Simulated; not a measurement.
# Scatterers in a linear Zn chain

Aim: how strongly do single defects scatter electrons in this chain?

Calculated with an electronic-structure code; DFT RPBE, plane waves, PAW; relaxation of a chain's period, in the first sound run; inputs show where later runs differ.

### 1. Starting point

The cell holds 1 atom: 1 Zn. Cell: a = 7.500 Å, b = 7.500 Å, c = 2.269 Å, α = 90.0°, β = 90.0°, γ = 90.0°. Vacuum lies along a and b. The structure's axis is c.

### 2. The relaxed wire

Band widths follow the bond lengths, so the chain is relaxed first. The atoms and the third cell vector are free; the box across stays fixed as vacuum. Moments are seeded so that a magnetic state can form if it lies lower. A Fermi-Dirac smearing is set since the result may be a metal. The pressure printed is a third of the stress's trace over the whole box, vacuum included; only the stress along the axis is relaxed.

input.yaml reads:

```yaml
crystal:
  lattice:
    - [7.5, 0.0, 0.0]
    - [0.0, 7.5, 0.0]
    - [0.0, 0.0, 2.2692]
  atoms:
    - { symbol: Zn, position: [0.5, 0.5, 0.0], spin: 0.5 }
magnetization:
  spin_polarized: true
kpoints:
  mp_grid: { grid: [1, 1, 36] }
scf:
  occupations: { method: fermi_dirac, width: 0.05 }
hamiltonian:
  xc: rpbe
relax:
  cell: { fix: [a, b, alpha, beta, gamma] }
  max_steps: 60
```

Started as:

```sh
$ dft run input.yaml --threads 4 --pin off --max-ram 8192MiB --backend cpu --events-out ev --progress --plain --runs-dir out
```

Numbers of over 12 decimals in the logs are rounded to 6 here.

The program printed:

```text
Engine: dft, x86_64-unknown-linux-gnu
Pseudopotentials: kind: paw
Pseudopotential: Zn, paw, valence charge 12, recommended cutoff 420 eV (normal), Zn.paw
Functional definition: RPBE
  parameter kappa = 0.804
  parameter beta = 0.066725
  exchange = rpbe_x(kappa = kappa, mu = beta*pi^2/3)
  correlation = pbe_c(beta = beta)
Crystal: 1 atoms, lattice volume = 127.643 Å³
Basis set: ecut = 420 eV, 2511 PW (Γ), exchange–correlation on 108×108×32 points (8 copies of the dense FFT grid, shifted against one another)
Bands: 11, of which v1, the nominal top of the filled ones, is band 6 counted from 1 (5 counted from 0)
Symmetry: 16 space group operations
Space group: P4/mmm (ITA 123), of the structure as read, at distance tolerance 5.0e-5 Å
Magnetic group: BNS 123.339 (UNI 999), of the structure as read, at distance tolerance 5.0e-5 Å
k-points: 19 of 36
Non-local potential: Zn, projectors of the file, l = 0: 2, l = 1: 2, l = 2: 3, l = 3: 1
PAW form: soft (Blöchl's): semilocal exchange-correlation on the pseudo side does not see the compensation charge
PAW frozen core: Zn, regenerated for the run's functional, and the local potential with it (the file was generated under x = pbe(κ = 0.804, μ = 0.219515), c = pbe(β = 0.066725))
PAW one-centre angular grid: Zn, 590 points (default); XC on 64 Gauss nodes
Initial density: superposition of atomic densities (neutral atoms: chi_scale 0, normalization atom)
Starting moments: Σ|m| = 0.5 μB on 1 of 1 site
Initial wavefunctions: pseudopotential atomic-orbital guess
Functional: x = rpbe, c = pbe(β = 0.066725)
iter 1 solved again at ethr=1.69e-3 eV; its pass at ethr=3.10e-3 eV (dr2=2.03e-1 eV) is discarded
SCF iter   1: F=—  HF=-3323.482092 eV  |F-HF|=—  |Δ(HF+E_count)|=         —  Δρ=2.43e-2 (↑2.43e-2 ↓1.66e-2)  dr2=2.10e-1  dr2_m=4.52e-1  M=0.128 μB ∫|m|=0.128 μB  β_m=0.30  ethr=1.69e-3  ⟨swp⟩=1.0  Hψ=3337  notcnv=0
preconditioner: auto → LDOS  [metal: Δε(μ)=0.028 eV  Ē_g=11.181 eV  σ=0.050 eV  W_gap=0.14  n_scr=12 (ndim 8)  ℏωp=11.4 eV  f_vac=0.694  D(μ)=1.64/eV (n_scr^D=8)]
spin=Collinear: LDOS preconditioning applied to the charge; magnetization (m = ρ↑ − ρ↓) channel mixes plain (no charge-response kernel on spin).
SCF iter   2: F=—  HF=-3323.477578 eV  |F-HF|=—  |Δ(HF+E_count)|=   4.51e-3  Δρ=1.57e-2 (↑1.57e-2 ↓1.37e-2)  dr2=1.11e-1  dr2_m=2.31e-1  M=0.126 μB ∫|m|=0.126 μB  β_m=0.30  ethr=1.69e-3  ⟨swp⟩=2.5  Hψ=652  notcnv=0
SCF iter   3: F=—  HF=-3323.471246 eV  |F-HF|=—  |Δ(HF+E_count)|=   6.33e-3  Δρ=1.05e-2 (↑1.05e-2 ↓1.02e-2)  dr2=3.11e-2  dr2_m=1.18e-1  M=0.122 μB ∫|m|=0.122 μB  β_m=0.30  ethr=9.23e-4  ⟨swp⟩=2.0  Hψ=850  notcnv=0  defer=20
SCF iter   4: F=—  HF=-3323.477740 eV  |F-HF|=—  |Δ(HF+E_count)|=   6.49e-3  Δρ=7.71e-3 (↑7.00e-3 ↓7.71e-3)  dr2=4.25e-3  dr2_m=6.06e-2  M=0.114 μB ∫|m|=0.114 μB  β_m=0.30  ethr=2.60e-4  ⟨swp⟩=2.1  Hψ=580  notcnv=0  defer=20
SCF iter   5: F=—  HF=-3323.491909 eV  |F-HF|=—  |Δ(HF+E_count)|=   1.42e-2  Δρ=5.29e-3 (↑5.29e-3 ↓5.00e-3)  dr2=2.78e-4  dr2_m=3.09e-2  M=0.111 μB ∫|m|=0.111 μB  β_m=0.30  ethr=3.54e-5  ⟨swp⟩=2.0  Hψ=796  notcnv=0  defer=20
SCF iter   6: F=—  HF=-3323.493451 eV  |F-HF|=—  |Δ(HF+E_count)|=   1.54e-3  Δρ=3.75e-3 (↑3.75e-3 ↓3.61e-3)  dr2=1.31e-4  dr2_m=1.58e-2  M=0.110 μB ∫|m|=0.110 μB  β_m=0.30  ethr=2.32e-6  ⟨swp⟩=2.0  Hψ=688  notcnv=0  defer=20
SCF iter   7: F=—  HF=-3323.494366 eV  |F-HF|=—  |Δ(HF+E_count)|=   9.15e-4  Δρ=2.64e-3 (↑2.61e-3 ↓2.64e-3)  dr2=1.39e-5  dr2_m=8.07e-3  M=0.110 μB ∫|m|=0.111 μB  β_m=0.30  ethr=1.09e-6  ⟨swp⟩=2.4  Hψ=789  notcnv=0  defer=20
SCF iter   8: F=—  HF=-3323.494798 eV  |F-HF|=—  |Δ(HF+E_count)|=   4.32e-4  Δρ=1.90e-3 (↑1.86e-3 ↓1.90e-3)  dr2=1.88e-6  dr2_m=4.13e-3  M=0.110 μB ∫|m|=0.113 μB  β_m=0.30  ethr=1.15e-7  ⟨swp⟩=2.0  Hψ=649  notcnv=0  defer=20
Mixer restart at iter 8: flushing history
spin-set hold released at iteration 8 (site moments contracting): the magnetisation degrees of freedom join the quasi-Newton model from the next iteration; the mixer history was flushed
SCF iter   9: F=—  HF=-3323.495026 eV  |F-HF|=—  |Δ(HF+E_count)|=   2.28e-4  Δρ=1.36e-3 (↑1.33e-3 ↓1.36e-3)  dr2=1.26e-6  dr2_m=2.12e-3  M=0.111 μB ∫|m|=0.114 μB  β_m=0.65  ethr=1.57e-8  ⟨swp⟩=2.0  Hψ=652  notcnv=0  defer=20
SCF iter  10: F=—  HF=-3323.495298 eV  |F-HF|=—  |Δ(HF+E_count)|=   2.72e-4  Δρ=3.72e-5 (↑3.72e-5 ↓3.64e-5)  dr2=4.79e-7  dr2_m=1.51e-6  M=0.116 μB ∫|m|=0.122 μB  β_m=0.82  ethr=1.05e-8  ⟨swp⟩=3.9  Hψ=967  notcnv=0  defer=20
SCF iter  11: F=—  HF=-3323.495283 eV  |F-HF|=—  |Δ(HF+E_count)|=   1.57e-5  Δρ=3.01e-5 (↑3.01e-5 ↓2.98e-5)  dr2=1.81e-7  dr2_m=1.02e-6  M=0.119 μB ∫|m|=0.125 μB  β_m=0.91  ethr=3.99e-9  ⟨swp⟩=2.5  Hψ=758  notcnv=0  defer=20
SCF iter  12: F=—  HF=-3323.495297 eV  |F-HF|=—  |Δ(HF+E_count)|=   1.40e-5  Δρ=2.38e-5 (↑1.50e-5 ↓2.38e-5)  dr2=3.12e-7  dr2_m=3.31e-7  M=0.124 μB ∫|m|=0.130 μB  β_m=0.96  ethr=8.33e-10  ⟨swp⟩=5.1  Hψ=1434  notcnv=0
SCF iter  13: F=—  HF=-3323.495300 eV  |F-HF|=—  |Δ(HF+E_count)|=   3.80e-6  Δρ=2.27e-5 (↑2.27e-5 ↓1.39e-5)  dr2=7.34e-7  dr2_m=1.14e-7  M=0.126 μB ∫|m|=0.132 μB  β_m=0.77  ethr=1.50e-9  ⟨swp⟩=2.6  Hψ=683  notcnv=0  defer=20
SCF iter  14: F=—  HF=-3323.495301 eV  |F-HF|=—  |Δ(HF+E_count)|=   1.02e-6  Δρ=9.88e-6 (↑9.88e-6 ↓5.33e-6)  dr2=1.13e-7  dr2_m=2.57e-8  M=0.127 μB ∫|m|=0.134 μB  β_m=0.88  ethr=1.50e-9  ⟨swp⟩=2.0  Hψ=660  notcnv=0  defer=20
SCF iter  15: F=—  HF=-3323.495302 eV  |F-HF|=—  |Δ(HF+E_count)|=   2.37e-7  Δρ=2.11e-6 (↑2.11e-6 ↓8.97e-7)  dr2=5.18e-9  dr2_m=1.05e-9  M=0.128 μB ∫|m|=0.135 μB  β_m=0.94  ethr=8.33e-10  ⟨swp⟩=4.2  Hψ=1243  notcnv=0
SCF iter  16: F=—  HF=-3323.495302 eV  |F-HF|=—  |Δ(HF+E_count)|=   9.99e-9  Δρ=3.46e-7 (↑3.46e-7 ↓1.91e-7)  dr2=1.35e-10  dr2_m=5.17e-11  M=0.128 μB ∫|m|=0.135 μB  β_m=0.97  ethr=4.32e-11  ⟨swp⟩=3.6  Hψ=1063  notcnv=0
SCF iter  17: F=-3323.495302 eV  HF=-3323.495302 eV  |F-HF|=1.36e-12  |Δ(HF+E_count)|=  6.43e-10  Δρ=2.05e-8 (↑2.05e-8 ↓1.64e-8)  dr2=1.40e-12  dr2_m=1.13e-13  M=0.128 μB ∫|m|=0.135 μB  ethr=1.13e-12  ⟨swp⟩=3.0  Hψ=954  notcnv=0
SCF 1 converged in 17 iterations: F = -3323.495302 eV  dr2 = 1.40e-12
  greatest PAW one-centre occupation: 0.986 electrons in one spin orbital (limit 2), on the Zn atom at site 0 (counted from 0), in its partial waves of l = 2
relax step   1: F+E_penalty+E_count = -3323.49530173 eV  Δ(F+E_penalty+E_count) = +0.000e0 eV  max|allowed force component| = 0.000e0 eV/Å  Δτ_max = 0.0000 Å  P = +1.579 GPa  Ω = 127.643 Å³  fix = [a, b, alpha, beta, gamma]  reactions: a -0.007, b -0.007 GPa  (17 SCF iters, dr2 threshold 1.00e-7 eV, accepted)
[...]
relax step   5: F+E_penalty+E_count = -3323.72673436 eV  Δ(F+E_penalty+E_count) = -3.456e-3 eV  max|allowed force component| = 0.000e0 eV/Å  Δτ_max = 0.0000 Å  P = -0.051 GPa  Ω = 146.617 Å³  energy of the carried Pulay correction = -1.351e-3 eV  fix = [a, b, alpha, beta, gamma]  reactions: a -0.112, b -0.112 GPa  (9 SCF iters, dr2 threshold 1.00e-7 eV, accepted)
[...]
relax step   6: F+E_penalty+E_count = -3323.72682501 eV  Δ(F+E_penalty+E_count) = -9.065e-5 eV  max|allowed force component| = 0.000e0 eV/Å  Δτ_max = 0.0000 Å  P = -0.074 GPa  Ω = 147.137 Å³  energy of the carried Pulay correction = -1.385e-3 eV  fix = [a, b, alpha, beta, gamma]  reactions: a -0.114, b -0.114 GPa  (8 SCF iters, dr2 threshold 1.25e-8 eV, accepted)
[...]
relax step   7: F+E_penalty+E_count = -3323.73048879 eV  Δ(F+E_penalty+E_count) = -3.664e-3 eV  max|allowed force component| = 0.000e0 eV/Å  Δτ_max = 0.0000 Å  P = -0.035 GPa  Ω = 147.137 Å³  fix = [a, b, alpha, beta, gamma]  reactions: a -0.106, b -0.106 GPa  stress off target by 1.07e-1 GPa on what of the cell is left free  SCF on the basis re-selected at this cell (its energy is not comparable with the rows above)  (19 SCF iters)
[...]
relax step   8: F+E_penalty+E_count = -3323.73078961 eV  Δ(F+E_penalty+E_count) = -3.008e-4 eV  max|allowed force component| = 0.000e0 eV/Å  Δτ_max = 0.0000 Å  P = -0.061 GPa  Ω = 147.965 Å³  energy of the carried Pulay correction = -5.127e-5 eV  fix = [a, b, alpha, beta, gamma]  reactions: a -0.107, b -0.107 GPa  (8 SCF iters, dr2 threshold 2.88e-8 eV, accepted)
iter 1 solved again at ethr=3.24e-6 eV; its pass at ethr=3.10e-3 eV (dr2=3.89e-4 eV) is discarded
SCF iter   1: F=—  HF=-3323.730046 eV  |F-HF|=—  |Δ(HF+E_count)|=         —  Δρ=3.82e-5 (↑3.82e-5 ↓3.82e-5)  dr2=2.40e-7  dr2_m=6.06e-13  M=-0.000 μB ∫|m|=0.000 μB  β_m=0.30  ethr=3.24e-6  ⟨swp⟩=2.0  Hψ=3429  notcnv=0
eigensolver tolerance schedule: the retry pair's looser diagonalisation over-reported the residual by 1623.80 of it (diagonalisation noise at an unbounded share of the residual, at the tolerance the schedule requests for it); recorded, not acted on — ethr = c·dr2/N_el stays at c = 1.0e-1
preconditioner: auto → none  [insulator: Δε(μ)=0.258 eV  Ē_g=10.318 eV  σ=0.050 eV  W_gap=0.81  n_scr=12 (ndim 8)  ℏωp=10.6 eV  f_vac=0.706  D(μ)=0.33/eV (n_scr^D=0)  ε∞_Penn≈2.1]
SCF iter   2: F=—  HF=-3323.730478 eV  |F-HF|=—  |Δ(HF+E_count)|=   4.32e-4  Δρ=2.69e-5 (↑2.69e-5 ↓2.69e-5)  dr2=1.42e-7  dr2_m=3.91e-13  M=-0.000 μB ∫|m|=0.000 μB  β_m=0.52  ethr=2.00e-9  ⟨swp⟩=2.8  Hψ=824  notcnv=0
SCF iter   3: F=—  HF=-3323.730845 eV  |F-HF|=—  |Δ(HF+E_count)|=   3.67e-4  Δρ=8.26e-6 (↑8.25e-6 ↓8.26e-6)  dr2=1.27e-7  dr2_m=1.35e-13  M=-0.000 μB ∫|m|=0.000 μB  β_m=0.41  ethr=1.19e-9  ⟨swp⟩=3.0  Hψ=888  notcnv=0
SCF iter   4: F=—  HF=-3323.730831 eV  |F-HF|=—  |Δ(HF+E_count)|=   1.39e-5  Δρ=4.50e-6 (↑4.49e-6 ↓4.50e-6)  dr2=3.47e-8  dr2_m=9.31e-14  M=-0.000 μB ∫|m|=0.000 μB  β_m=0.71  ethr=1.06e-9  ⟨swp⟩=2.8  Hψ=860  notcnv=0
SCF iter   5: F=—  HF=-3323.730862 eV  |F-HF|=—  |Δ(HF+E_count)|=   3.05e-5  Δρ=4.00e-6 (↑4.00e-6 ↓3.99e-6)  dr2=1.76e-7  dr2_m=3.04e-14  M=0.000 μB ∫|m|=0.000 μB  β_m=0.56  ethr=2.89e-10  ⟨swp⟩=3.0  Hψ=888  notcnv=0  recentre
SCF iter   6: F=—  HF=-3323.730849 eV  |F-HF|=—  |Δ(HF+E_count)|=   1.27e-5  Δρ=1.68e-6 (↑1.68e-6 ↓1.68e-6)  dr2=9.99e-10  dr2_m=2.33e-14  M=-0.000 μB ∫|m|=0.000 μB  β_m=0.56  ethr=2.89e-10  ⟨swp⟩=3.0  Hψ=846  notcnv=0
SCF iter   7: F=—  HF=-3323.730839 eV  |F-HF|=—  |Δ(HF+E_count)|=   1.04e-5  Δρ=5.91e-7 (↑5.90e-7 ↓5.91e-7)  dr2=2.97e-10  dr2_m=6.53e-15  M=-0.000 μB ∫|m|=0.000 μB  β_m=0.47  ethr=8.33e-12  ⟨swp⟩=3.0  Hψ=888  notcnv=0
SCF iter   8: F=—  HF=-3323.730839 eV  |F-HF|=—  |Δ(HF+E_count)|=   3.32e-8  Δρ=1.97e-7 (↑1.97e-7 ↓1.96e-7)  dr2=1.14e-10  dr2_m=3.58e-15  M=-0.000 μB ∫|m|=0.000 μB  β_m=0.73  ethr=2.48e-12  ⟨swp⟩=2.9  Hψ=692  notcnv=0
SCF iter   9: F=—  HF=-3323.730839 eV  |F-HF|=—  |Δ(HF+E_count)|=   6.43e-8  Δρ=8.08e-8 (↑7.98e-8 ↓8.08e-8)  dr2=6.31e-11  dr2_m=1.02e-15  M=-0.000 μB ∫|m|=0.000 μB  β_m=0.71  ethr=1.00e-12  ⟨swp⟩=3.0  Hψ=722  notcnv=0
SCF iter  10: F=-3323.730839 eV  HF=-3323.730839 eV  |F-HF|=3.63e-10  |Δ(HF+E_count)|=   1.28e-9  Δρ=3.07e-8 (↑3.02e-8 ↓3.07e-8)  dr2=6.50e-12  dr2_m=3.15e-16  M=-0.000 μB ∫|m|=0.000 μB  ethr=1.00e-12  ⟨swp⟩=3.9  Hψ=1637  notcnv=0
the starting moments were not kept: the SCF closed with an absolute magnetisation of 3.4e-8 μB, where they sum to 0.5 μB in size (1 site). That is at most 0.1 of that sum. Measured as dr2_m measures the in/out step, that magnetisation stands 2.2e-16 eV from none, at or under the dr2_threshold of 1.0e-11 eV: it is no larger than a step whose dr2_m would equal this threshold.
SCF 9 converged in 10 iterations: F = -3323.730839 eV  dr2 = 6.50e-12
relax step   9: F+E_penalty+E_count = -3323.73083861 eV  Δ(F+E_penalty+E_count) = -4.900e-5 eV  max|allowed force component| = 0.000e0 eV/Å  Δτ_max = 0.0000 Å  P = -0.061 GPa  Ω = 147.965 Å³  fix = [a, b, alpha, beta, gamma]  reactions: a -0.107, b -0.107 GPa  stress off target by 3.02e-2 GPa on what of the cell is left free  SCF on the basis re-selected at this cell (its energy is not comparable with the rows above)  (10 SCF iters)
basis re-selected at this cell: Δ(F+E_penalty+E_count) = -4.900e-5 eV, ΔP = -0.000 GPa vs the last step (what re-selecting the basis moved, of the pressure what is left beyond the Pulay correction that the steps carried, after the strain that the cell walked since its last selection, with what the two solves' SCF thresholds leave and, on support functions, any second-order correction that the steps lacked; it is no measure of the basis error at this ecutwfc). This SCF's stress stands 3.02e-2 GPa from its target on what of the cell is left free (relax.cell.stress_tol is 5.00e-2 GPa) and its largest allowed force component is 0.00e0 eV/Å (relax.f_tol is 1.00e-2 eV/Å): [rest of the remark cut]
SCF converged after 10 iterations
Magnetization: -0.0000 μB (6.0000 up, 6.0000 down)
Absolute magnetization: 0.0000 μB (∫|ρ↑−ρ↓|, with the PAW one-centre terms)
Spin contamination: 0.0000 ħ² per cell (⟨S²⟩ above its minimum at these occupations)
Per-site moments (μB) at R_I (Å): [(-2.5557135678129e-9, 1.085075)]
Free energy (F): -3323.730839 eV
Harris-Foulkes:  -3323.730839 eV  (|F-HF|=3.63e-10)
Internal energy: -3323.727214 eV  (E = F + TS)
E sigma→0 (E₀):  -3323.729026 eV
Entropy (-TS):   -0.003625 eV (-3.625 meV/atom)
Fermi energy:    -0.842361 eV
--- Per-component energies (eV) ---
  E_band       = -94.588418
  E_kinetic    = 129.176367
  E_local      = -3204.213121  (includes V_loc(G=0)·N_el)
  E_nonlocal   = 611.422747
  E_hartree    = 1405.305265
  E_xc         = -136.135679
  E_vxc        = -48.986830  (∫ρ·V_xc dr)
  E_paw        = -1830.664792  (= ΣΔE_a)
  E_vpaw       = -392.597830  (= ΣTr[D̂ρ^β])
  E_aug_tail   = -0.000367  (compensation charges beyond the density's cutoff)
  E_ewald      = -298.543639
  E_core_change = -0.073995  (= ΣΔE_core)
  E_smearing   = -0.003625  (= −TS)
  E_closure    = 0.000000  (closes the sum)
  Σ components = -3323.730839   (vs F -3323.730839, Δ=0.00e0)
--- Forces (eV/Å), atoms counted from 1 ---
  atom   1  Zn    -0.00000000     0.00000000     0.00000000
  max |Σ_I F_I| component: 4.04e-28 eV/Å
--- Stress (GPa, compression-positive) ---
       -0.107137       0.000000       0.000000
        0.000000      -0.107137       0.000000
        0.000000       0.000000       0.030164
  P = ⅓ Tr σ = -0.0614 GPa (-0.614 kbar)
--- Relaxed structure (7 steps of the walk, 7 accepted, 2 SCFs on fresh bases) ---
  F+E_penalty+E_count = -3323.73083861 eV   max|allowed force component| = 0.000e0 eV/Å   (the final SCF, on the basis selected at the relaxed cell)
  cell:  # Å, volume = 147.9648 Å³
    - [7.5, 0.0, 0.0]
    - [0.0, 7.5, 0.0]
    - [0.0, 0.0, 2.630485]
  atoms:
    - { symbol: Zn, position: [0.500000, 0.500000, 0.0] }
```

Elapsed: 8.1 s, on 4 threads of Intel Xeon 6975P-C (Granite Rapids), shared host; peak memory 0.47 GiB.

Step by step:

| step | energy less that of the first step (eV) | largest force component (eV/Å) | pressure (GPa) | volume (Å³) |
| --- | --- | --- | --- | --- |
| 1 | 0.0000 | 0.0000 | 1.58 | 127.64 |
| 2 | -0.1137 | 0.0000 | 0.97 | 132.45 |
| 3 | -0.1977 | 0.0000 | 0.42 | 138.56 |
| 4 | -0.2280 | 0.0000 | 0.07 | 144.14 |
| 5 | -0.2314 | 0.0000 | -0.05 | 146.62 |
| 6 | -0.2315 | 0.0000 | -0.07 | 147.14 |
| 7* | -0.2352 | 0.0000 | -0.03 | 147.14 |
| 8 | -0.2355 | 0.0000 | -0.06 | 147.96 |
| 9* | -0.2355 | 0.0000 | -0.06 | 147.96 |

Relaxation steps marked * repeat the geometry before them on a plane-wave basis chosen anew for their cell, so energy and pressure can jump there.

| cell as run | before | after | change |
| --- | --- | --- | --- |
| c (Å) | 2.269 | 2.630 | +15.9 % |

Final coordinates:

```
Zn
1.0
     7.50000    0.00000    0.00000
     0.00000    7.50000    0.00000
     0.00000    0.00000    2.63049
Zn
1
Cartesian
  3.7500 3.7500 0.0000
```

This step gave:

```yaml
energy_at_zero_smearing: -3323.7290 eV
cell_length_along_the_wire: 2.630 Å
```

The cell's length comes to 2.630 Å with no moment. That is +16 % against the start, more than a small adjustment.

The cell grew by 15.9 % in its periodic edges.

(Part 1 of 4 ends here.)

[Logs are printed without paths, hosts, clocks, repeated set-up lines and the standing remarks that a program may print on its own settings, such as how far it seeks lower states.]

[Hosts, paths, dates, database ids (printed as entryN), source tags and the programs' standing remarks are cut or masked in the printed files.]
